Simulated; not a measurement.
# CCH3 on Au(111), hcp start, 2x2 cell: work function, bands and core levels, part 2 of 2

Wanted: core-level shifts and unfolded surface bands for CCH3 on Au(111), hcp start, 2x2 cell. Spin–orbit coupling is left out of the bands throughout.

DFT, PBE, plane-wave PAW, scalar-relativistic; PAW set soft_1.

So far, work function, upper face (eV): step 2 (the clean face) 5.26; step 3 (relaxing the atoms) 3.89.

**4. Layer-resolved bands, DOS and potential (continued)**

A(k,E), middle over k along the path and E. Zero: Fermi level.

Ten even steps from '_' (0.03 eV⁻¹) to '@' (4.05 eV⁻¹), each cell a mean:
```
::..________________________________________......____....::
::..________________________________________________....::--
....________________________________________..____....::..__
__....________________________________________..::::::..____
______..____________________________________..--::::..______
____..______________________________________..........______
____....____________________________________........________
______....________________________________........__________
________::....______..________..______........______________
____....::::......__....____..____........::::::::....______
----------==--::--------==--------::::--**%%%%%%##**======--
==----::--==++++======++++++====--==++##%%++======++++======
==============++++++++******++++++**##**==--------==========
----==========**##**++++++++++++####**++==========--====----
====++++====++++##@@@@@@%%%%@@@@%%##****++==------==++++++==
####************####%%@@@@@@%%%%##****++==----------====**##
##############**++----::::::----====------::::::----==**####
******++++++====::..__________....--====--::::::::--==******
....::::--::::::::::..______....::::::--==++++++++++++--....
________............::::..::::....::..::::--------::..______
____________......................................__________
______________....__..................______________________
```
Columns: k along the path (Å⁻¹) from 0 to 3.37; rows upwards: E (eV) from -7.7 to 3.28.

A(k,E), bottom over k along the path and E. Zero: Fermi level.

Ten even steps from '0' (0.02 eV⁻¹) to '9' (3.52 eV⁻¹), each cell a mean:
```
321000000000000000000001000213
210000000000000000000000002122
010000000000000000000010022210
001000000000000000000002322000
001100000000000000000002210000
000000000000001000000011100000
000100000001110000000011000000
000011001000000000000110000000
000011100011110000011110000000
001112111011111001112444321000
444344533344554433348766776544
333334575455555544687543455433
444444456655555666663333334544
666544566654445677743333323466
655566557899999986544322234556
344455655556666544333333333343
655554443211001123222222224556
444433331000000012333333344444
001122112200000122223344333100
000001111122222211112222210000
000000010111111110100000000000
000000000011111001000000000000
```
Columns: k along the path (Å⁻¹) from 0 to 3.37; rows upwards: E (eV) from -7.7 to 3.28.

Peaks of A(k,E) at the labelled points: for each region the eleven nearest the zero at most, each over 6 % of that point's highest, less those above the energy where the solved bands run out; weight and spread sum the levels within three half widths or 0.3 eV, so near peaks share levels. Peaks of the spectral function, the first 40 of 123 rows:

```csv
point,weight on,E (eV),A (1/eV),weight near the peak,rms spread of levels (eV)
K,total,-4.44,5.749,5.578,0.255
K,total,-3.68,6.088,4.063,0.256
K,total,-3.02,4.839,3.347,0.191
K,total,-2.58,3.234,3.684,0.331
K,total,-2.14,6.087,3.634,0.172
K,total,0.38,0.761,0.428,0.14
K,total,1.36,0.799,0.501,0.197
K,total,1.76,0.741,0.501,0.197
K,total,2.52,2.457,2.704,0.186
K,total,2.8,3.44,3.188,0.238
K,total,2.9,3.416,3.188,0.238
K,top,-5.58,0.275,0.271,0.286
K,top,-4.38,0.51,0.383,0.195
K,top,-3.72,0.173,0.136,0.306
K,top,-3.32,0.166,0.126,0.262
K,top,-2.58,0.283,0.2,0.204
K,top,-1.28,0.068,0.036,0.119
K,top,0.38,0.314,0.187,0.125
K,top,1.36,0.289,0.206,0.196
K,top,1.74,0.232,0.206,0.196
K,top,2.48,0.151,0.064,0.062
K,top,3.2,0.082,0.038,0.149
K,middle,-4.74,3.476,3.206,0.238
K,middle,-4.44,3.359,3.109,0.236
K,middle,-3.1,2.531,1.792,0.191
K,middle,-2.58,1.738,1.562,0.298
K,middle,-2.14,2.597,1.695,0.194
K,middle,0.38,0.309,0.188,0.158
K,middle,1.36,0.357,0.227,0.198
K,middle,1.76,0.362,0.227,0.198
K,middle,2.5,1.59,0.979,0.134
K,middle,2.76,1.315,1.161,0.18
K,middle,3.2,0.955,0.859,0.199
K,bottom,-5.4,2.148,1.597,0.205
K,bottom,-4.96,2.493,2.066,0.241
K,bottom,-4.12,1.787,2.748,0.263
K,bottom,-3.68,4.531,2.431,0.174
K,bottom,-2.96,2.132,1.151,0.17
K,bottom,-2.14,2.953,1.546,0.111
K,bottom,2.92,2.087,1.385,0.146
```

The DOS has structure finer than the step of the table below, so its rows give means over 0.5 eV, whole bins alone (the curve runs from -16.7 to 4.97 eV). Peaks (eV: height): total -5.62: 32.4, -4.03: 47.4, -2.73: 41.4, -2.12: 45.1; Au 5d -4.03: 44.8, -2.73: 39.2, -2.12: 43.4; Au 6s -7.53: 3.12, -6.72: 4.17, -6.12: 5.11, 1.38: 4.12; C 2p -10.82: 1.28, -6.72: 5.38, -5.72: 1.28, -4.72: 1.48; Au 6p* 1.48: 2.32, 4.28: 6.47.

* holds the states left over by the projection beside any projected weight of its own. The DOS by E, zero at the Fermi level; means over each step; values in states/eV/cell:

```
E (eV)    total    Au 5d   Au 6s     C 2p   Au 6p*     H 1s     C 2s
 -15.5   9.5e-5        0       0   6.6e-6        0   1.9e-5   6.2e-5
 -15.0     2.23   0.0610  0.0721    0.155  0.00332    0.451     1.46
 -14.5     1.77   0.0483  0.0570    0.123  0.00265    0.357     1.16
 -14.0   5.9e-5        0       0        0        0   1.2e-5   3.8e-5
 -13.5        0        0       0        0        0        0        0
 -13.0        0        0       0        0        0        0        0
 -12.5        0        0       0        0        0        0        0
 -12.0        0        0       0        0        0        0        0
 -11.5  0.00224   3.3e-4  2.9e-4   4.5e-4   3.4e-5   2.7e-4   8.6e-4
 -11.0     2.60    0.366   0.285    0.535   0.0415    0.328     1.04
 -10.5     1.40    0.192   0.142    0.292   0.0230    0.180    0.573
 -10.0   5.3e-5        0       0   1.1e-5        0   6.9e-6   2.2e-5
  -9.5        0        0       0        0        0        0        0
  -9.0   0.0960  0.00109  0.0926   5.8e-4   7.5e-4   1.6e-4   7.6e-4
  -8.5    0.903   0.0125   0.868  0.00686  0.00821  0.00157  0.00642
  -8.0     1.19   0.0364    1.11   0.0197   0.0136  0.00323  0.00689
  -7.5     3.48    0.493    2.33    0.486   0.0519   0.0826   0.0360
  -7.0     9.10     2.53    2.66     3.05    0.131    0.684   0.0403
  -6.5     13.1     5.96    3.98     2.41    0.140    0.550   0.0234
  -6.0     23.0     17.2    4.40    0.829    0.172    0.422  0.00534
  -5.5     28.3     24.0    2.68    0.895    0.234    0.483  0.00862
  -5.0     30.6     27.8    1.14    0.921    0.321    0.407  0.00906
  -4.5     37.7     34.8    1.37    0.777    0.384    0.305   0.0127
  -4.0     45.4     42.8    1.60    0.342    0.563   0.0947   0.0186
  -3.5     35.9     33.7    1.43    0.241    0.476   0.0547   0.0235
  -3.0     36.4     34.5    1.17    0.213    0.405   0.0454   0.0242
  -2.5     37.1     35.3    1.18    0.189    0.294   0.0406   0.0173
  -2.0     37.6     36.1    1.06    0.157    0.219   0.0265   0.0293
  -1.5     11.3     8.98    1.75    0.226    0.261   0.0270   0.0511
  -1.0     5.53     2.84    1.96    0.299    0.339   0.0370   0.0523
  -0.5     5.85     2.22    2.13    0.732    0.627   0.0725   0.0699
   0.0     6.80     2.24    2.77    0.587     1.09   0.0623   0.0510
   0.5     4.94     1.19    1.97    0.615     1.03   0.0763   0.0575
   1.0     5.70     1.11    2.34    0.541     1.57   0.0884   0.0462
   1.5     7.31     1.16    3.22    0.503     2.25   0.0957   0.0822
   2.0     3.74    0.443    1.47    0.178     1.57   0.0506   0.0319
   2.5     5.66    0.573    2.34    0.247     2.38   0.0688   0.0380
   3.0     5.17    0.392    2.11    0.151     2.26    0.115    0.130
   3.5     6.24    0.411    2.28    0.117     3.01    0.239    0.186
   4.0     7.70    0.325    2.40    0.218     4.34    0.288    0.127
   4.5     8.32    0.275    1.83    0.208     5.49    0.305    0.208
```

This run's widths, added to any smearing of the DOS itself: Gaussian 0.35 eV, Lorentzian 0.1 eV plus 0.08 an eV of depth. Intensity against binding energy, zero at the Fermi level; values in % of the maximum within 13 eV:

| binding energy (eV) | 21.2 eV | 60 eV | 100 eV | 1486.7 eV | 5950 eV |
| --- | --- | --- | --- | --- | --- |
| -1 | 1.71 | 1.75 | 1.78 | 1.37 | 1.40 |
| 0 | 17.3 | 16.7 | 15.6 | 6.48 | 7.14 |
| 1 | 21.6 | 21.8 | 21.9 | 14.0 | 15.1 |
| 2 | 57.3 | 53.7 | 58.4 | 78.0 | 82.5 |
| 3 | 74.8 | 82.0 | 86.1 | 90.2 | 90.3 |
| 4 | 89.4 | 94.8 | 98.1 | 99.8 | 99.8 |
| 5 | 92.9 | 90.9 | 89.5 | 74.5 | 73.2 |
| 6 | 74.6 | 63.5 | 59.3 | 42.4 | 44.3 |
| 7 | 82.7 | 71.2 | 60.6 | 14.1 | 14.4 |
| 8 | 14.8 | 13.8 | 12.8 | 3.97 | 4.45 |
| 9 | 5.79 | 6.53 | 7.05 | 1.87 | 1.99 |
| 10 | 7.78 | 11.6 | 14.7 | 1.52 | 1.37 |
| 11 | 16.6 | 27.1 | 35.6 | 2.06 | 1.55 |
| 12 | - | 7.04 | 9.24 | 0.808 | 0.693 |
| 13 | - | 5.62 | 7.75 | 0.587 | 0.488 |
| 14 | - | 13.8 | 20.1 | 0.778 | 0.491 |
| 15 | - | 25.5 | 37.7 | 1.12 | 0.570 |
| 16 | - | 7.08 | 10.3 | 0.445 | 0.300 |

Maxima picked by a test of local sharpness, so broad peaks and shoulders can be missing; peaks within 0.45 eV of a curve's cut are left out. Valence peaks, by row:

```csv
photon energy (eV),binding energy (eV),height (% of the maximum within 13 eV),main shell,its share (%)
21.2,6.75,96.15,C 2p,70.58
21.2,4.7,100,Au 5d,62.3
21.2,0.35,34.46,C 2p,67.19
60,14.75,28.16,C 2s,84.6
60,10.8,29.86,C 2s,63.46
60,6.75,82,C 2p,72.86
60,4.65,100,Au 5d,72.74
60,0.4,33.91,C 2p,59.68
100,14.75,41.53,C 2s,91.85
100,10.8,39.29,C 2s,77.23
100,6.75,69.83,C 2p,67.26
100,4.55,100,Au 5d,79.82
100,0.4,31.6,C 2p,50.34
1487,4.05,100,Au 5d,99.29
1487,2.75,91.3,Au 5d,99.38
1487,0.45,11.51,Au 5d,91.2
5950,4,100,Au 5d,98.41
5950,2.7,92.13,Au 5d,98.62
5950,0.4,12.07,Au 5d,80.82
```

The planar mean, electrostatic potential oscillates, so the rows of the table below give means over windows of 1 Å about each position, cut where the curve ends. Its maxima inside the range that stand out by 2 % of the span (Å: eV): 1.5: 5.20, 8.7: 0.980, 11.1: 0.899, 13.6: 1.42, 16.7: 3.37. Its minima: 7.6: -15.4, 10.0: -15.8, 12.3: -15.7, 14.9: -15.7, 17.8: -0.0563.

From the Fermi level. Planar mean, electrostatic potential against z; means over each step:

```csv
z (Å),"planar mean, electrostatic potential (eV)"
0,4.65
1,5.02
2,5.20
3,5.20
4,5.20
5,5.12
6,3.85
7,-8.73
8,-9.01
9,-3.31
10,-13.7
11,-1.58
12,-11.9
13,-5.95
14,-4.27
15,-13.2
16,-0.815
17,2.34
18,1.32
19,3.75
20,3.89
21,3.89
22,3.89
23,3.89
24,3.95
25,4.29
```

The intensity has structure finer than the step of the table below, so its rows give means over 0.5 eV, whole bins alone (the curve runs from -16.7 to 1.38 eV). Peaks (eV: height): C K -6.72: 99.4, -0.33: 34.5; C K, E along x -6.83: 103, -0.33: 47.3; C K, E along y -6.83: 103, -0.33: 47.3; C K, E along z -10.82: 35.2, -6.72: 96.3; Au L-beta5 -3.62: 100.0.

Shapes are the site's partial DOS without matrix elements, which overweights lines from ligand s bands. The intensity by emission energy less the core level's binding energy, zero at the Fermi level; means over each step; values in % of the unpolarised maximum:

```
emission energy less the core level's binding energy (eV)    C K  C K, E along x  C K, E along y  C K, E along z  Au L-beta5
                                                    -16.0   1.05           0.251           0.251            2.65        6.44
                                                    -15.5   1.84           0.279           0.279            4.97        6.99
                                                    -15.0   3.10           0.313           0.313            8.66        7.61
                                                    -14.5   3.12           0.352           0.352            8.65        8.32
                                                    -14.0   2.04           0.400           0.400            5.31        9.13
                                                    -13.5   1.50           0.459           0.459            3.57        10.1
                                                    -13.0   1.46           0.532           0.532            3.32        11.1
                                                    -12.5   1.79           0.625           0.625            4.13        12.4
                                                    -12.0   2.75           0.745           0.745            6.75        13.8
                                                    -11.5   5.50           0.905           0.905            14.7        15.5
                                                    -11.0   10.9            1.12            1.12            30.5        17.6
                                                    -10.5   10.2            1.43            1.43            27.8        20.0
                                                    -10.0   5.56            1.89            1.89            12.9        22.8
                                                     -9.5   4.14            2.63            2.63            7.16        26.3
                                                     -9.0   4.68            3.97            3.97            6.12        30.5
                                                     -8.5   7.10            6.81            6.81            7.67        35.5
                                                     -8.0   14.3            14.7            14.7            13.7        41.5
                                                     -7.5   38.1            40.8            40.8            32.8        48.5
                                                     -7.0   84.2            89.4            89.4            73.8        56.5
                                                     -6.5   81.6            80.8            80.8            83.1        65.1
                                                     -6.0   50.3            56.5            56.5            38.1        74.0
                                                     -5.5   42.0            50.6            50.5            24.8        82.6
                                                     -5.0   39.7            46.3            46.3            26.5        90.0
                                                     -4.5   33.0            37.7            37.7            23.7        95.7
                                                     -4.0   20.1            21.0            21.0            18.4        99.1
                                                     -3.5   14.3            14.4            14.4            14.1        99.7
                                                     -3.0   11.6            11.1            11.1            12.7        97.5
                                                     -2.5   10.2            9.75            9.75            11.0        92.6
                                                     -2.0   9.23            8.87            8.87            9.92        85.3
                                                     -1.5   11.3            11.6            11.6            10.8        76.5
                                                     -1.0   15.2            18.3            18.3            9.04        67.0
                                                     -0.5   29.3            39.4            39.4            8.69        57.8
                                                      0.0   16.8            21.7            21.7            4.00        49.3
                                                      0.5   1.77            2.05            2.05           0.873        41.9
                                                      1.0  0.842           0.948           0.948           0.599        35.7
```

Sums over each group's atoms; left-over states aren't shared out by site. Site centres, by row:

```
       group  element  shell  occupied states  centre of occupied part (eV)  centre up to the window's top (eV)
   adsorbate        H     1s            2.344                        -7.682                              -5.065
   adsorbate        C     2s            2.349                        -12.27                              -9.591
   adsorbate        C     2p            6.617                        -5.788                              -4.337
     layer 1       Au     6s            4.291                        -4.724                              -2.172
     layer 1       Au     5d            38.51                        -3.947                              -3.782
     layer 2       Au     6s            4.398                        -4.886                              -2.045
     layer 2       Au     5d            39.03                        -3.765                              -3.658
     layer 3       Au     6s            4.224                        -5.207                              -2.152
     layer 3       Au     5d            39.05                         -3.88                              -3.775
other layers       Au     6s            4.557                        -4.053                              -1.524
other layers       Au     5d            39.05                        -3.449                              -3.348
```

The broadened DOS, unweighted empty DOS by E, zero at the Fermi level; read off at these points:

```csv
E (eV),"broadened DOS, unweighted empty DOS (states/eV/cell)"
-0.93,8.6e-5
-0.82,5.9e-4
-0.62,0.0152
-0.53,0.0577
-0.33,0.472
-0.23,1.02
-0.03,2.89
0.07,3.87
0.17,4.59
0.38,5.07
0.47,5.07
0.68,5.20
0.78,5.37
0.97,5.74
1.07,5.99
1.18,6.34
1.38,7.00
1.48,7.00
1.68,6.07
1.77,5.33
1.98,4.13
2.08,3.99
2.27,4.63
2.38,5.07
2.48,5.36
2.67,5.41
2.77,5.30
2.98,5.27
3.08,5.42
3.27,5.85
3.38,6.03
3.48,6.19
3.67,6.60
3.77,6.87
3.98,7.58
4.08,8.01
4.28,8.58
4.38,8.50
```

Recipe: projected DOS times atomic cross section and asymmetry factor (linear light, 0° from the polarisation), occupied states only, Fermi edge at 300 K, a Lorentzian width of 0.1 eV growing by 0.08 eV per eV of binding energy, and a resolution of 0.35 eV. Each atom is damped by exp[−depth/(λ cos θ)], θ = 75° from the normal, λ from the universal curve. Curves are cut 10 eV under the photon energy, above any shell that the free atom's threshold puts out of reach, or at the lower edge of the window: 11.2 eV at 21.2 eV, 16.8 eV at 60 eV, 16.8 eV at 100 eV, 16.8 eV at 1486.7 eV and 16.8 eV at 5950 eV. A star in tables and legends marks shells that hold the states left over by the projection (1.3 % of the filled ones), a stand-in for orbitals that the files don't project on. Matrix elements of the solid and inelastic losses aren't modelled, nor non-dipole terms, which matter above 3 keV.

How the area divides among the shells (%):

```
shell  21.2 eV  60 eV  100 eV  1486.7 eV  5950 eV
 H 1s      9.5    3.5     2.3        0.0      0.0
 C 2s      1.6   14.2    21.6        0.7      0.2
 C 2p     35.9   29.3    21.8        0.0      0.0
Au 6s      0.3    0.0     0.2        1.5      3.7
Au 5d     52.6   53.0    54.0       97.7     96.0
```

Cross sections used, in Mb an electron:

```csv
shell,21.2 eV,60 eV,100 eV,1486.7 eV,5950 eV
H 1s,1.9,0.092,0.019,3.0e-6,2.7e-8
C 2s,0.58,0.38,0.18,3.1e-4,5.1e-6
C 2p,2.7,0.33,0.079,9.8e-6,4.0e-8
Au 6s,0.081,0.010,0.0087,2.8e-4,2.6e-5
Au 5d,3.0,1.3,0.18,0.0024,9.5e-5
```

Regions along c: top from 15.4 to 21.9 Å, middle from 10.2 to 15.1 Å, bottom from 3.5 to 10.0 Å. The top region begins above the slab's first layer, so it holds the added atoms alone, and the space between regions isn't listed.

The largest force component on a free atom is 0.016 eV/Å, so the atoms are at rest for these settings too. At the Fermi level the DOS is 7.09 states/eV a cell.

**5. Summary of results**

```yaml
work_function: 3.89 eV (other face 5.20 eV)
change_from_the_clean_face: -1.37 eV
au_5d_centre_of_the_filled_part_above_minus_10_ev_from_the_plotted_curve_layer_3: -3.88 eV
au_5d_centre_of_the_filled_part_above_minus_10_ev_from_the_plotted_curve_layer_1: -3.88 eV
```

In words: The Fermi level of CCH3 on Au(111), hcp start, 2x2 cell lies 3.89 eV (other face 5.20 eV) below the vacuum, a change of -1.37 eV from the clean face. Only the strongest levels a point were stored, too few to count surface states. After relaxation C5 stands 1.16 Å above the top layer, bonded to 3 Au atoms at 2.08 Å. The bare lower face differs from the lower face of the clean 1×1 slab by 0.05 eV, a measure of the error from mesh and slab. A full set of core levels wasn't obtained in this session. At 21.2 eV the valence spectrum has its highest listed peaks within 10.8 eV at 0.3 eV (C 2p), 4.7 eV (Au 5d) and 6.8 eV (C 2p). At 1486.7 eV the valence spectrum has its highest listed peaks within 13 eV at 2.8 eV (Au 5d) and 4.0 eV (Au 5d). The shell named is the one with most of the intensity, cross sections included, not always the one with most states there. Spin–orbit coupling is left out, which matters for the heavy atoms here. The slab's own atoms span 7.4 Å, so bulk bands appear as a few quantum-well levels, and states of the two faces can mix.

Measured cost of the runs behind these results (PBE, cutoff 420 eV), all on 1 × NVIDIA GB200 with 8 threads of Arm Neoverse V2, shared host:

| run | formula | atoms | k-mesh | wall time |
| --- | --- | --- | --- | --- |
| relaxation of atoms and DOS | Au | 4 | 18×18×1 | 3.3 s |
| relaxation of atoms | H3Au16C2 | 21 | 6×6×1 | 11 s |
| SCF, states at listed k-points and DOS | H3Au16C2 | 21 | 6×6×1 | 7.4 s |

[Logs are printed without paths, hosts, clocks, repeated set-up lines and the standing remarks that a program may print on its own settings, such as how far it seeks lower states.]

[Hosts, paths, dates, database ids (printed as entryN), source tags and the programs' standing remarks are cut or masked in the printed files.]

[Maps of the electrostatic potential energy from the program leave out the sawtooth potential of an applied field or a dipole correction, so their vacuum need not be flat; work functions include it.]
